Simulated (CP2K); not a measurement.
# Inner-shell spectrum of pyridazine

Wanted: line positions and strengths at the N K edge of pyridazine.

Main program and level: CP2K 2026.2; linear-response TDDFT with core-valence separation, all-electron GAPW.

## Step 1: The structure

Bond lengths: C1–C2 1.387 Å, C2–C3 1.382 Å, C3–N4 1.349 Å, N4–N5 1.361 Å, C1–C6 1.381 Å, N5–C6 1.349 Å, C1–H7 1.084 Å, C2–H8 1.084 Å, C3–H9 1.084 Å, C6–H10 1.084 Å. Angles: C1–C2–C3 118.0°, C1–C2–H8 121.2°, C3–C2–H8 120.8°, C2–C1–C6 118.0°, C2–C1–H7 121.2°, C6–C1–H7 120.8°, C2–C3–N4 122.6°, C2–C3–H9 122.0°, N4–C3–H9 115.4°, C3–N4–N5 119.4°, N4–N5–C6 119.4°, C1–C6–N5 122.6°, C1–C6–H10 122.0°, N5–C6–H10 115.4°.

## Step 2: Geometry

The start structure is a rough guess, built from the bonding pattern.

run.inp reads:

```
&GLOBAL
  PROJECT mol
  RUN_TYPE GEO_OPT
  PRINT_LEVEL LOW
  PREFERRED_DIAG_LIBRARY SCALAPACK
&END GLOBAL
&MOTION
  &GEO_OPT
    OPTIMIZER BFGS
    MAX_ITER 60
    MAX_FORCE 6.0E-4
    MAX_DR 6.0E-3
    RMS_DR 3.0E-3
  &END GEO_OPT
&END MOTION
&FORCE_EVAL
  &DFT
    BASIS_SET_FILE_NAME BASIS_MOLOPT_UZH
    POTENTIAL_FILE_NAME POTENTIAL_UZH
    CHARGE 0
    &MGRID
      CUTOFF 320
      REL_CUTOFF 40
    &END MGRID
    &SCF
      EPS_SCF 1.0E-6
      MAX_SCF 60
    &END SCF
    &XC
      &XC_FUNCTIONAL PBE
      &END XC_FUNCTIONAL
    &END XC
  &END DFT
  &SUBSYS
    &CELL
      ABC 12 12 12
      PERIODIC XYZ
    &END CELL
    &TOPOLOGY
      &CENTER_COORDINATES
      &END CENTER_COORDINATES
    &END TOPOLOGY
    &COORD
      C     0.675100    0.809700    0.063600
      C    -0.711400    0.779200    0.046700
      C    -1.332100   -0.451600   -0.045700
      N    -0.643900   -1.609300   -0.119000
      N     0.716900   -1.579300   -0.102400
      C     1.351400   -0.392500   -0.012900
      H     1.215600    1.746300    0.134600
      H    -1.294200    1.691000    0.104000
      H    -2.411200   -0.550200   -0.064100
      H     2.433900   -0.443400   -0.004900
    &END COORD
    &KIND C
      BASIS_SET TZV2P-MOLOPT-PBE-GTH-q4
      POTENTIAL GTH-PBE-q4
    &END KIND
    &KIND N
      BASIS_SET TZV2P-MOLOPT-PBE-GTH-q5
      POTENTIAL GTH-PBE-q5
    &END KIND
    &KIND H
      BASIS_SET TZV2P-MOLOPT-PBE-GTH-q1
      POTENTIAL GTH-PBE-q1
    &END KIND
  &END SUBSYS
&END FORCE_EVAL
```

Started as:

```console
$ OMP_NUM_THREADS=4 cp2k.psmp -i run.inp -o run.out
```

Numbers of over 12 decimals in the logs are rounded to 6 here.

What it wrote:

```text
 [... set-up and first SCF ...]
    16 DIIS/Diag.  0.30E-06    0.6     0.00000052       -44.9625608492 -6.00E-12
  *** SCF run converged in    16 steps ***
  Electronic density on regular grids:        -29.9999999999        0.0000000001
  Core density on regular grids:               29.9999999980       -0.0000000020
  Total charge density on r-space grids:       -0.0000000019
  Total charge density g-space grids:          -0.0000000019
  Overlap energy of the core charge distribution:               2.52588e-06
[...]
Total charge density on r-space grids:       -0.0000000018
  Total charge density g-space grids:          -0.0000000018
  Overlap energy of the core charge distribution:               2.08289e-06
  Self energy of the core charge distribution:               -108.647102
  Core Hamiltonian energy:                                     33.043616
  Hartree energy:                                              43.995095
  Exchange-correlation energy:                                -13.355595
  Total energy:                                               -44.963984
 ENERGY| Total FORCE_EVAL ( QS ) energy [hartree]            -44.963984
```

It took 94 s on 4 threads of Arm Neoverse V2, shared host; peak memory 1.1 GiB; 3.9 min of CPU time.

The optimisation converged. Bond lengths (Å): C1–C2 1.387, C1–C6 1.399, C2–C3 1.398, C3–N4 1.344, N4–N5 1.341, N5–C6 1.344, C–H 1.090 to 1.092.

## Step 3: N K edge, PBEh(45%), aug-cc-pVDZ

One atom of each bonding pattern is excited: N4 (bonded to C and N), counted 2 times.

run.inp reads:

```
&GLOBAL
  PROJECT mol
  RUN_TYPE ENERGY
  PRINT_LEVEL LOW
  PREFERRED_DIAG_LIBRARY SCALAPACK
&END GLOBAL
&FORCE_EVAL
  &DFT
    BASIS_SET_FILE_NAME EMSL_BASIS_SETS
    POTENTIAL_FILE_NAME POTENTIAL
    AUTO_BASIS RI_XAS MEDIUM
    CHARGE 0
    &MGRID
      CUTOFF 300
      REL_CUTOFF 50
      NGRIDS 5
    &END MGRID
    &QS
      METHOD GAPW
    &END QS
    &POISSON
      PERIODIC NONE
      PSOLVER WAVELET
    &END POISSON
    &SCF
      SCF_GUESS ATOMIC
      EPS_SCF 1.0E-07
      MAX_SCF 60
    &END SCF
    &XC
      &XC_FUNCTIONAL
        &HYB_GGA_XC_PBEH
          _BETA 0.45
        &END HYB_GGA_XC_PBEH
      &END XC_FUNCTIONAL
      &HF
        FRACTION 0.45
        &MEMORY
          MAX_MEMORY 6000
        &END MEMORY
      &END HF
    &END XC
    &XAS_TDP
      &DONOR_STATES
        DEFINE_EXCITED BY_INDEX
        ATOM_LIST 4
        STATE_TYPES 1s
        N_SEARCH 6
        LOCALIZE
      &END DONOR_STATES
      TAMM_DANCOFF T
      N_EXCITED 30
      GRID N 150 200
      &KERNEL
        RI_REGION 3
        &XC_FUNCTIONAL
          &HYB_GGA_XC_PBEH
            _BETA 0.45
          &END HYB_GGA_XC_PBEH
        &END XC_FUNCTIONAL
        &EXACT_EXCHANGE
          FRACTION 0.45
        &END EXACT_EXCHANGE
      &END KERNEL
    &END XAS_TDP
    &LOCALIZE
    &END LOCALIZE
  &END DFT
  &SUBSYS
    &CELL
      ABC 13 13 13
      PERIODIC NONE
    &END CELL
    &TOPOLOGY
      &CENTER_COORDINATES
      &END CENTER_COORDINATES
    &END TOPOLOGY
    &COORD
      C     0.682717    0.820683    0.067119
      C    -0.704443    0.805784    0.054158
      C    -1.321080   -0.445455   -0.043543
      N    -0.649005   -1.606268   -0.125776
      N     0.692075   -1.593549   -0.117769
      C     1.331329   -0.415384   -0.021487
      H     1.251171    1.747186    0.143881
      H    -1.295054    1.719585    0.116913
      H    -2.408248   -0.545436   -0.057112
      H     2.420538   -0.487146   -0.016385
    &END COORD
    &KIND C
      BASIS_SET aug-cc-pVDZ
      POTENTIAL ALL
    &END KIND
    &KIND N
      BASIS_SET aug-cc-pVDZ
      POTENTIAL ALL
    &END KIND
    &KIND H
      BASIS_SET aug-cc-pVDZ
      POTENTIAL ALL
    &END KIND
  &END SUBSYS
&END FORCE_EVAL
```

What it wrote:

```text
[banner, memory and clock lines left out]
 [... set-up lines ...]
 [... banner ...]
 TOTAL NUMBERS AND MAXIMUM NUMBERS
  Total number of            - Atomic kinds:                                   3
                             - Atoms:                                         10
                             - Shell sets:                                    68
                             - Shells:                                        74
                             - Primitive Cartesian functions:                130
                             - Cartesian basis functions:                    186
                             - Spherical basis functions:                    174
  Maximum angular momentum of the orbital basis functions:                     2
 SCF PARAMETERS         Density guess:                                    ATOMIC
                        max_scf:                                              60
                        max_scf_history:                                       0
                        max_diis:                                              4
                        eps_scf:                                        1.00E-07
                        eps_scf_history:                                0.00E+00
                        eps_diis:                                       1.00E-01
                        eps_eigval:                                     1.00E-05
                        level_shift [a.u.]:                             0.000000
                        Mixing method:                           DIRECT_P_MIXING
                        No outer SCF
 Extrapolation method: initial_guess
 Number of electrons:                                                         42
 Number of occupied orbitals:                                                 21
 Number of molecular orbitals:                                                21
 Number of orbital functions:                                                174
 Number of independent orbital functions:                                    174
 SCF WAVEFUNCTION OPTIMIZATION
  Step     Update method      Time    Convergence         Total energy    Change
     1 P_Mix/Diag. 0.40E+00    6.2     2.16166008      -265.8130905409 -2.66E+02
     2 P_Mix/Diag. 0.40E+00    1.6     1.19588227      -264.8841662880  9.29E-01
     3 P_Mix/Diag. 0.40E+00    1.5     0.67345619      -264.4603377622  4.24E-01
     4 P_Mix/Diag. 0.40E+00    1.5     0.38037527      -264.2566456332  2.04E-01
     5 P_Mix/Diag. 0.40E+00    1.5     0.21491585      -264.1532903718  1.03E-01
     6 P_Mix/Diag. 0.40E+00    1.5     0.12104936      -264.0982912393  5.50E-02
     7 P_Mix/Diag. 0.40E+00    1.5     0.06769762      -264.0679057983  3.04E-02
     8 DIIS/Diag.  0.16E-02    1.5     0.05670317      -264.0506528953  1.73E-02
     9 DIIS/Diag.  0.19E-03    1.6     0.00012026      -264.0262620915  2.44E-02
    10 DIIS/Diag.  0.13E-03    1.5     0.00041287      -264.0262621441 -5.26E-08
    11 DIIS/Diag.  0.84E-04    1.6     0.00014750      -264.0262622296 -8.55E-08
    12 DIIS/Diag.  0.15E-04    1.5     0.00004618      -264.0262622398 -1.02E-08
    13 DIIS/Diag.  0.78E-05    1.6     0.00000892      -264.0262622403 -5.17E-10
    14 DIIS/Diag.  0.47E-05    1.6     0.00000229      -264.0262622404 -8.42E-11
    15 DIIS/Diag.  0.90E-06    1.5     0.00000120      -264.0262622404 -2.54E-11
    16 DIIS/Diag.  0.20E-06    1.5     0.00000039      -264.0262622404 -3.41E-12
    17 DIIS/Diag.  0.74E-07    1.5     0.00000013      -264.0262622404  0.00E+00
    18 DIIS/Diag.  0.59E-07    1.5     0.00000005      -264.0262622404 -2.84E-13
  *** SCF run converged in    18 steps ***
  Electronic density on regular grids:        -30.8130283709       11.1869716291
  Core density on regular grids:               42.0000000000       -0.0000000000
  Hard and soft densities (Lebedev):         -218.4432020674     -207.2562301399
  Total Rho_soft + Rho1_hard - Rho1_soft      -42.0000002983
  Total charge density (r-space):              -0.0000002983
  Total Rho_soft + Rho0_soft (g-space):        -0.0000003556
  Overlap energy of the core charge distribution:               7.91865e-06
  Self energy of the core charge distribution:               -217.692036
  Core Hamiltonian energy:                                    -42.483674
  Hartree energy:                                              83.065238
  Exchange-correlation energy:                                 -8.194783
  Hartree-Fock Exchange energy:                               -15.868651
  GAPW| Exc from hard and soft atomic rho1:                   -12.559657
  GAPW| local Eh = 1 center integrals:                        -50.292706
  Total energy:                                              -264.026262
  !===========================================================================!
  !                              XAS TDP                                      !
  !    Starting TDDFPT driven X-rays absorption spectroscopy calculations     !
  !===========================================================================!
  # Create and initialize the XAS_TDP environment
 LOCALIZE| The spread relative to a set of orbitals is computed
 LOCALIZE| Orbitals to be localized: Those with index between          1 and        6
 LOCALIZE| Spread defined by the Berry phase operator
 LOCALIZE| Optimal unitary transformation generated by Jacobi algorithm
  XAS_TDP| Reference calculation: Restricted Closed-Shell Kohn-Sham
  XAS_TDP| Tamm-Dancoff Approximation (TDA): On
  XAS_TDP| Transition Dipole Representation: VELOCITY
  XAS_TDP| EPS_PGF_XAS: 1.0E-05 (= EPS_PGF_ORB)
  XAS_TDP| EPS_FILTER: 1.0E-10
  XAS_TDP| Radial Grid(s) Info: Kind,  na,  nr
                                   N, 150, 200
  XAS_TDP| RI Region's Radius:  3.00 Ang
  XAS_TDP| XC Kernel Functional(s) used for the kernel:
 [... set-up lines ...]
  XAS_TDP| Exact Exchange Kernel: Yes
  EXACT_EXCHANGE| Scale: 0.450
  EXACT_EXCHANGE| Potential : Coulomb
  EXACT_EXCHANGE| EPS_SCREENING: 1.0E-08
  XAS_TDP| Overlap matrix occupation:  1.00
  # Localizing core orbitals for better identification
    Spread Functional     sum_in -w_i ln(|z_in|^2)    sum_in w_i(1-|z_in|^2)
                          sum_in w_i(1-|z_in|^2)/n
    Initial Spread (Berry) :                 6.5578178593        6.3040552728
                                             1.0506758788
    Localization by iterative Jacobi rotation
    Localization  for spin   1 converged in      3 iterations
    Spread Functional     sum_in -w_i ln(|z_in|^2)    sum_in w_i(1-|z_in|^2)
                          sum_in w_i(1-|z_in|^2)/n
    Total Spread (Berry) :                   0.5354774256        0.5349456889
                                             0.0891576148
  # Diagonalize localized MOs wrt the KS matrix in the subspace of each excited
    atom for better donor state identification.
  # Assign the relevant subset of the    6  lowest energy MOs to excited atoms
                    Associated    Associated        Distance to   MO spread (Ang^2)
  Spin  MO index    atom index     atom kind    MO center (Ang)   -w_i ln(|z_ij|^2)
     1         2             4             N          2.005E-04           1.984E-02
  # Integrating the xc kernel on the atomic grids ...
      Excited atom, natoms in RI_REGION:
                 4                    7
  # Computing the RI 3-center Coulomb integrals ...
  # Computing the RI 3-center Exchange integrals for batch    1(/   1) of 1 atoms of kind: N
  # Start of calculations for donor state of type 1s for atom   4 of kind N
    The following localized MO(s) have been associated with the donor state(s)
    based on the overlap with the components of a minimal STO basis:
                                             Spin   MO index     overlap(sum)
                                                1          2          0.99094
    The next best overlap for spin 1 is 0.00000 for MO with index    1
    Mulliken population analysis retricted to the associated MO(s) yields:
                                                  Spin  MO index     charge
                                                     1         2      0.991
    Calculations done:
    First singlet XAS excitation energy (eV):                394.877612
  !===========================================================================!
  !     End of TDDFPT driven X-rays absorption spectroscopy calculations      !
  !===========================================================================!
 ENERGY| Total FORCE_EVAL ( QS ) energy [hartree]           -264.026262
```

The job ended after 37 s (4 threads; peak memory 2 GiB; 99 s of CPU time).

174 basis functions. The leading line of an atom is its first one with 35 % of the strongest within 2.5 eV of its lowest line over the strength cut. The first lines with a strength over 0.0015, states within 0.01 eV together:

| atom | energy (eV) | states | strength, one atom |
| --- | --- | --- | --- |
| N4 (bonded to C and N), 2 alike | 394.88 | 1 | 0.0556 |
|  | 400.76 | 1 | 0.0022 |
|  | 401.53 | 1 | 0.0039 |
|  | 402.11 | 1 | 0.0028 |
|  | 402.25 | 1 | 0.0064 |
|  | 402.27 | 1 | 0.0121 |
|  | 402.99 | 1 | 0.0028 |

On this uncorrected scale the thresholds (GW2X ionisation energy less its shift, from the run below) lie at N4 401.7 eV; lines above them are discretised continuum.

Broadened with Gaussians of full width 0.5 eV, alike atoms added (oscillator strength per eV; rows of zeros left out):

| E (eV) | sum |
| --- | --- |
| 394.25 | 0.003 |
| 394.50 | 0.043 |
| 394.75 | 0.173 |
| 395.00 | 0.176 |
| 395.25 | 0.046 |
| 395.50 | 0.003 |
| 397.75 | 0.001 |
| 398.00 | 0.002 |
| 398.25 | 0.001 |
| 400.00 | 0.001 |
| 400.25 | 0.001 |
| 400.50 | 0.004 |
| 400.75 | 0.010 |
| 401.00 | 0.009 |
| 401.25 | 0.009 |
| 401.50 | 0.017 |
| 401.75 | 0.017 |
| 402.00 | 0.044 |
| 402.25 | 0.078 |
| 402.50 | 0.045 |
| 402.75 | 0.027 |
| 403.00 | 0.046 |
| 403.25 | 0.041 |
| 403.50 | 0.036 |
| 403.75 | 0.060 |
| 404.00 | 0.071 |
| 404.25 | 0.064 |
| 404.50 | 0.059 |
| 404.75 | 0.057 |
| 405.00 | 0.033 |
| 405.25 | 0.015 |
| 405.50 | 0.006 |
| 405.75 | 0.003 |
| 406.00 | 0.011 |
| 406.25 | 0.019 |

## Step 4: GW2X correction, N K edge

Changed: GW2X switched on. The orbitals of the earlier run with this functional and basis are copied in, so most of the SCF is skipped.

Edit run.inp of step 3 so:

```diff
@@ -25,3 +25,3 @@
     &SCF
-      SCF_GUESS ATOMIC
+      SCF_GUESS RESTART
       EPS_SCF 1.0E-07
@@ -64,2 +64,4 @@
       &END KERNEL
+      &GW2X
+      &END GW2X
     &END XAS_TDP
```

What it wrote:

```text
 [... SCF ...]
 Total energy:                                              -264.026262
 [...]
  # Start of calculations for donor state of type 1s for atom   4 of kind N
    The following localized MO(s) have been associated with the donor state(s)
    based on the overlap with the components of a minimal STO basis:
                                             Spin   MO index     overlap(sum)
                                                1          2          0.99094
    The next best overlap for spin 1 is 0.00000 for MO with index    1
    Mulliken population analysis retricted to the associated MO(s) yields:
                                                  Spin  MO index     charge
                                                     1         2      0.991
    - GW2X correction for donor MO with spin  1 and MO index    2:
                             iteration                convergence (eV)
                                     1                       13.681988
                                     2                        4.076702
                                     3                        0.117672
                                     4                        0.000079
      Final GW2X shift for this donor MO (eV):   4.916317
    Calculations done:
    First singlet XAS excitation energy (eV):                399.793929
    Ionization potentials for XPS (GW2X):                    406.584785
  !===========================================================================!
  !     End of TDDFPT driven X-rays absorption spectroscopy calculations      !
  !===========================================================================!
 ENERGY| Total FORCE_EVAL ( QS ) energy [hartree]           -262.666840
```

Wall time 12 s (4 threads); peak memory 1.9 GiB; 31 s of CPU time.

The closing ENERGY line (-262.667 Ha) differs from the SCF total energy (-264.026 Ha); it is printed after the GW2X step and isn't used here.

Against PBEh(45%) in aug-cc-pVDZ, the leading line moves by +4.91 eV, to 399.79 eV.

```csv
atom,GW2X shift (eV),core ionisation energy (eV),leading line (eV),term value (eV)
N4,4.92,406.58,399.79,6.79
```

## Step 5: Another functional, N K edge

Changed: functional from PBEh(45%) to PBE.

Edit run.inp of step 3 so:

```diff
@@ -31,12 +31,5 @@
       &XC_FUNCTIONAL
-        &HYB_GGA_XC_PBEH
-          _BETA 0.45
-        &END HYB_GGA_XC_PBEH
+        &PBE
+        &END PBE
       &END XC_FUNCTIONAL
-      &HF
-        FRACTION 0.45
-        &MEMORY
-          MAX_MEMORY 6000
-        &END MEMORY
-      &END HF
     &END XC
@@ -56,9 +49,5 @@
         &XC_FUNCTIONAL
-          &HYB_GGA_XC_PBEH
-            _BETA 0.45
-          &END HYB_GGA_XC_PBEH
+          &PBE
+          &END PBE
         &END XC_FUNCTIONAL
-        &EXACT_EXCHANGE
-          FRACTION 0.45
-        &END EXACT_EXCHANGE
       &END KERNEL
```

What it wrote:

```text
 [... SCF ...]
 Total energy:                                              -264.004778
 [...]
  # Start of calculations for donor state of type 1s for atom   4 of kind N
    The following localized MO(s) have been associated with the donor state(s)
    based on the overlap with the components of a minimal STO basis:
                                             Spin   MO index     overlap(sum)
                                                1          2          0.98620
    The next best overlap for spin 1 is 0.00000 for MO with index    1
    Mulliken population analysis retricted to the associated MO(s) yields:
                                                  Spin  MO index     charge
                                                     1         2      0.985
    Calculations done:
    First singlet XAS excitation energy (eV):                379.555791
  !===========================================================================!
  !     End of TDDFPT driven X-rays absorption spectroscopy calculations      !
  !===========================================================================!
 ENERGY| Total FORCE_EVAL ( QS ) energy [hartree]           -264.004778
```

Elapsed: 27 s, on 4 threads; peak memory 1.2 GiB; 60 s of CPU time.

Against PBEh(45%) in aug-cc-pVDZ, the leading line moves by -15.32 eV, to 379.56 eV; the strength of N4's goes from 0.0556 to 0.0152, so the two may not be the same state. The next line of N4 over the strength cut lies 0.46 eV higher, against 5.88.

(Part 1 of 2 ends here.)

[Banner, clock and machine lines of the logs are left out without a mark of their own.]

[Logs are printed without paths, hosts, clocks, repeated set-up lines and the standing remarks that a program may print on its own settings, such as how far it seeks lower states.]

[Hosts, paths, dates, database ids (printed as entryN), source tags and the programs' standing remarks are cut or masked in the printed files.]
